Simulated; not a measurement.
# Photoemission of Si(111) with OH on 25 % of the top atoms and H on the rest, oxygen in 3 back bonds, part 3 of 3

Aim: core-level components, unfolded bands and work function of Si(111) with OH on 25 % of the top atoms and H on the rest, oxygen in 3 back bonds.

DFT, PBE, plane-wave PAW, scalar-relativistic; PAW set soft_1 (the session's first sound run).

So far. Step 3 (Bands by layer): The largest force component on a free atom is 0.017 eV/Å, so the atoms are at rest for these settings too.

**9. Other settings**

This step: DFT, PBE, plane-wave PAW, default files, scalar-relativistic; changed: scf.n_extra_bands = 16, basis.xc_grid = 1, hamiltonian.pseudopotentials = {"kind": "paw", "source": "jth"}.

System of this step: Si6H2O. The cell holds 36 atoms: 8 H, 4 O and 24 Si. Cell: a = 7.679 Å, b = 7.679 Å, c = 25.534 Å, α = 90.0°, β = 90.0°, γ = 60.0°. It derives from Si. How the cell was made: terminated face; group: OH; share of top atoms: 0.25; rest: H; oxygen in back bonds: 3; lower face: H. Regions: ad, 8 atoms (4 O and 4 H); L1, 4 atoms (4 Si); L2, 4 atoms (4 Si); L3, 4 atoms (4 Si); mid, 4 atoms (4 Si); rest, 12 atoms (8 Si and 4 H). Vacuum lies along c.

Some settings are changed to see whether the read-outs move.

Input file input.yaml:

```yaml
crystal:
  lattice:
    - [7.6791796437, 0.0, 0.0]
    - [3.8395898218, 6.6503646517, 0.0]
    - [0.0, 0.0, 25.5337769138]
  atoms:
    - { symbol: H, position: [0.1108539049, 0.0004383528, 0.7274223249] }
    - { symbol: O, position: [-0.0017069618, 0.0039982613, 0.7093372354] }
    - { symbol: H, position: [0.4563586247, 0.0012372154, 0.6650080987] }
    - { symbol: H, position: [0.0037760495, 0.5300351698, 0.6653313942] }
    - { symbol: H, position: [0.5381082809, 0.4596730066, 0.665078189] }
    - { symbol: Si, position: [0.0038191778, -0.0023624065, 0.6456018994] }
    - { symbol: O, position: [1.0361652197, 0.1693833837, 0.6174965781] }
    - { symbol: O, position: [0.7933848596, 1.0273503429, 0.62309914] }
[... 24 atom lines left out ...]
    - { symbol: H, position: [0.0, 0.0, 0.274146673] }
    - { symbol: H, position: [0.5, 0.0, 0.274146673] }
    - { symbol: H, position: [0.0, 0.5, 0.274146673] }
    - { symbol: H, position: [0.5, 0.5, 0.274146673] }
kpoints:
  mp_grid: { grid: [3, 3, 1] }
scf:
  occupations: { method: fermi_dirac, width: 0.02 }
  n_extra_bands: 16
hamiltonian:
  xc: pbe
  pseudopotentials: { kind: paw, source: jth }
output:
  forces: true
  write_potential: true
  volumetric_format: []
  dos:
    projected:
      site_lists:
        adsorbate: [1, 0, 6, 7, 8, 2, 3, 4]
        layer_1: [5, 9, 10, 11]
        layer_2: [12, 13, 14, 15]
        layer_3: [16, 17, 18, 19]
        middle: [20, 21, 22, 23]
        other_layers: [24, 25, 26, 27, 28, 29, 30, 31, 32, 33, 34, 35]
    de: 0.05
    e_range: [-30, 12]
    method: { smearing: { sigma: 0.12, scheme: gaussian } }
efield:
  axis: 3
  dipole_correction: true
basis:
  xc_grid: 1
```

The run is started by

```console
$ dft run input.yaml --threads 4 --pin off --max-ram 11264MiB --backend cpu --events-out ev --progress --plain --runs-dir out
```

It took 6.4 min on 4 threads of Intel Xeon at 2.50GHz (Skylake/Cascade Lake), shared host; peak memory 7.4 GiB.

Numbers from this step:

| Quantity | Value |
| --- | --- |
| free energy | -17656.0319 eV |
| Fermi energy | 0.2058 eV |
| gap on the k-mesh | 1.198 eV |
| share of occupied states in no projected shell | 0.0118 of the occupied states in the window |
| ionisation potential, upper face | 4.628 eV |
| upper vacuum level less the lowest empty level (Kohn–Sham affinity) | 3.429 eV |
| ionisation potential, lower face | 4.785 eV |

This run's widths, added to any smearing of the DOS itself: Gaussian 0.1 eV, Lorentzian 0.1 eV plus 0.08 an eV of depth. Table of intensity by binding energy, zero at the valence-band maximum; values in % of the maximum within 13 eV:

| binding energy (eV) | 21.2 eV | 40.8 eV | 250 eV | 1486.7 eV | 5414.7 eV |
| --- | --- | --- | --- | --- | --- |
| -1 | 1.14 | 1.09 | 1.89 | 2.03 | 1.37 |
| 0 | 3.12 | 2.86 | 7.91 | 8.15 | 3.98 |
| 1 | 26.5 | 24.3 | 57.8 | 52.4 | 24.7 |
| 2 | 19.9 | 17.2 | 50.3 | 53.9 | 28.1 |
| 3 | 43.6 | 37.7 | 59.6 | 54.0 | 30.7 |
| 4 | 91.2 | 88.9 | 91.1 | 60.0 | 35.2 |
| 5 | 61.2 | 60.7 | 66.8 | 56.3 | 40.8 |
| 6 | 48.6 | 48.3 | 63.7 | 77.8 | 66.3 |
| 7 | 29.7 | 28.7 | 44.4 | 69.2 | 63.4 |
| 8 | 30.0 | 29.3 | 43.3 | 70.4 | 66.5 |
| 9 | 26.9 | 26.4 | 46.4 | 94.7 | 94.5 |
| 10 | 22.0 | 22.3 | 40.3 | 83.6 | 83.2 |
| 11 | 10.6 | 11.2 | 21.4 | 46.6 | 46.8 |
| 12 | - | 3.42 | 6.96 | 14.4 | 14.1 |
| 13 | - | 1.71 | 3.74 | 6.73 | 6.14 |
| 14 | - | 1.17 | 3.02 | 4.87 | 4.11 |
| 15 | - | 0.961 | 3.07 | 4.57 | 3.53 |
| 16 | - | 0.933 | 3.74 | 5.25 | 3.75 |
| 17 | - | 1.10 | 5.44 | 7.34 | 4.92 |
| 18 | - | 1.66 | 9.73 | 12.8 | 8.24 |
| 19 | - | 3.58 | 23.3 | 30.4 | 19.1 |
| 20 | - | 8.73 | 59.2 | 76.7 | 47.7 |
| 21 | - | 7.84 | 51.0 | 66.6 | 41.8 |
| 22 | - | 4.35 | 27.4 | 36.3 | 23.2 |
| 23 | - | 1.80 | 11.0 | 14.6 | 9.33 |

Maxima picked by a test of local sharpness, so broad peaks and shoulders can be missing; peaks within 0.45 eV of a curve's cut are left out. Valence peaks, by row, the first 40 of 42 rows:

| photon energy (eV) | binding energy (eV) | height (% of the maximum within 13 eV) | main shell | its share (%) |
| --- | --- | --- | --- | --- |
| 21.2 | 7.495 | 36.47 | O 2p | 81.46 |
| 21.2 | 5.695 | 63.12 | O 2p | 86.55 |
| 21.2 | 4.295 | 100 | O 2p | 88.47 |
| 21.2 | 3.595 | 94.26 | O 2p | 79.53 |
| 21.2 | 1.295 | 24.52 | O 2p | 55.28 |
| 21.2 | 0.9452 | 27.64 | O 2p | 62.55 |
| 40.8 | 20.3 | 9.351 | O 2s | 83.22 |
| 40.8 | 7.495 | 36.16 | O 2p | 87.46 |
| 40.8 | 5.695 | 63.41 | O 2p | 91.67 |
| 40.8 | 4.295 | 100 | O 2p | 94.13 |
| 40.8 | 3.645 | 87.81 | O 2p | 91.39 |
| 40.8 | 1.295 | 21.66 | O 2p | 66.59 |
| 40.8 | 0.9452 | 25.71 | O 2p | 71.57 |
| 250 | 20.3 | 62.92 | O 2s | 94.32 |
| 250 | 9.245 | 47.64 | Si 3s | 46.52 |
| 250 | 7.495 | 50.26 | O 2p | 46.32 |
| 250 | 5.745 | 75.37 | O 2p | 56.38 |
| 250 | 4.295 | 100 | O 2p | 69.3 |
| 250 | 3.595 | 97.4 | O 2p | 60.29 |
| 250 | 2.395 | 61.17 | Si 3p | 69.26 |
| 250 | 1.295 | 58.3 | Si 3p | 73.1 |
| 250 | 0.9452 | 59.27 | Si 3p | 67.19 |
| 1487 | 20.3 | 81.64 | O 2s | 94.46 |
| 1487 | 9.245 | 100 | Si 3s | 86.54 |
| 1487 | 7.495 | 71.87 | Si 3s | 76.34 |
| 1487 | 6.495 | 77.38 | Si 3s | 73.33 |
| 1487 | 5.845 | 80.19 | Si 3s | 62.1 |
| 1487 | 4.345 | 64.05 | Si 3s | 40.32 |
| 1487 | 3.545 | 70.54 | Si 3p | 42.2 |
| 1487 | 2.395 | 65.44 | Si 3p | 65.73 |
| 1487 | 1.595 | 55.31 | Si 3p | 68.48 |
| 1487 | 1.345 | 55.74 | Si 3p | 71.86 |
| 1487 | 0.9452 | 52.93 | Si 3p | 68.39 |
| 5415 | 20.3 | 50.74 | O 2s | 93.24 |
| 5415 | 9.245 | 100 | Si 3s | 95.27 |
| 5415 | 6.495 | 70.33 | Si 3s | 89.55 |
| 5415 | 5.945 | 66.62 | Si 3s | 84.81 |
| 5415 | 4.445 | 39.04 | Si 3s | 71.71 |
| 5415 | 3.495 | 40.94 | Si 3s | 65.59 |
| 5415 | 2.395 | 35.61 | Si 3s | 54.87 |

Spectra as before, but with a recipe of its own (widths, and in some runs the light), which changes peak heights and what is resolved: Gaussian 0.1 eV, Lorentzian 0.1 eV plus 0.08 times the binding energy, linear light, analyser at 54.7°, emission 45° from the normal, Fermi edge at 77 K; some photon energies differ too.

Side by side:

| quantity | this run | base run | difference |
| --- | --- | --- | --- |
| ionisation potential, upper face (eV) | 4.6277 | 4.619 | 0.00870 |
| upper vacuum level less the lowest empty level (Kohn–Sham affinity) (eV) | 3.4294 | 3.4361 | -0.00670 |
| gap on the k-mesh (eV) | 1.1983 | 1.1829 | 0.0154 |

The ionisation potential, upper vacuum level less the lowest empty level (Kohn–Sham affinity) and gap on the k-mesh move by 0.02 eV at most against the base run, so this change doesn't matter for them.

**10. Outcome**

| Property | Result |
| --- | --- |
| ionisation potential | 4.62 eV (upper face; lower face 4.79 eV) |
| electron affinity (Kohn–Sham) | 3.44 eV (slab's lowest empty level against the upper vacuum) |
| Si core shifts among the listed atoms, from the last listed one | -0.02 to +3.61 eV |

In words: The valence top of Si(111) with OH on 25 % of the top atoms and H on the rest, oxygen in 3 back bonds lies 4.62 eV (upper face; lower face 4.79 eV) below the vacuum and the lowest empty level 3.44 eV below the vacuum of the upper face. Only the strongest levels a point were stored, too few to count surface states. The upper face's value lies 0.17 eV below that of the hydrogen-covered lower face; the difference is the dipole step of the groups. Core shifts by the Z+1 route: Si -0.02 to +3.61 eV. Among the sites run, the most bound Si 2p level is that of Si6 (layer 1), bonded to 4 O; the least bound, 3.62 eV shallower, that of Si12 (layer 1), bonded to 3 Si and 1 H. That is the order that electronegative neighbours give as a rule, though screening of the hole enters too. With the next element in place the extra electron enters the lowest empty band of the cell, and its attraction to the stand-in enters the order. At 21.2 eV the valence spectrum has its highest listed peaks within 10.8 eV at 3.6 eV (O 2p), 4.4 eV (O 2p), 5.1 eV (O 2p), 5.8 eV (O 2p) and 7.5 eV (O 2p). At 1486.7 eV the valence spectrum has its highest listed peaks within 13 eV at 5.9 eV (Si 3s), 6.5 eV (Si 3s), 9.1 eV (Si 3s), 9.6 eV (Si 3s) and 10.6 eV (Si 3s), and the deeper O 2s line at 20.1 eV is higher still. The shell named is the one with most of the intensity, cross sections included, not always the one with most states there. In the main run, from 1486.7 eV towards hard X-rays the Si 3s share grows by 19 points, as its cross section falls more slowly with photon energy than those of the shells it gains on. The spectra rest on a 3×3×1 mesh, so closely spaced maxima can be ripples of the mesh. The slab's own atoms span 8.0 Å, so bulk bands appear as a few quantum-well levels, and states of the two faces can mix. The affinity uses the Kohn–Sham gap, which is too small, so the true affinity is lower and the true ionisation potential usually higher.

[Logs are printed without paths, hosts, clocks, repeated set-up lines and the standing remarks that a program may print on its own settings, such as how far it seeks lower states.]

[Hosts, paths, dates, database ids (printed as entryN), source tags and the programs' standing remarks are cut or masked in the printed files.]

[Maps of the electrostatic potential energy from the program leave out the sawtooth potential of an applied field or a dipole correction, so their vacuum need not be flat; work functions include it.]
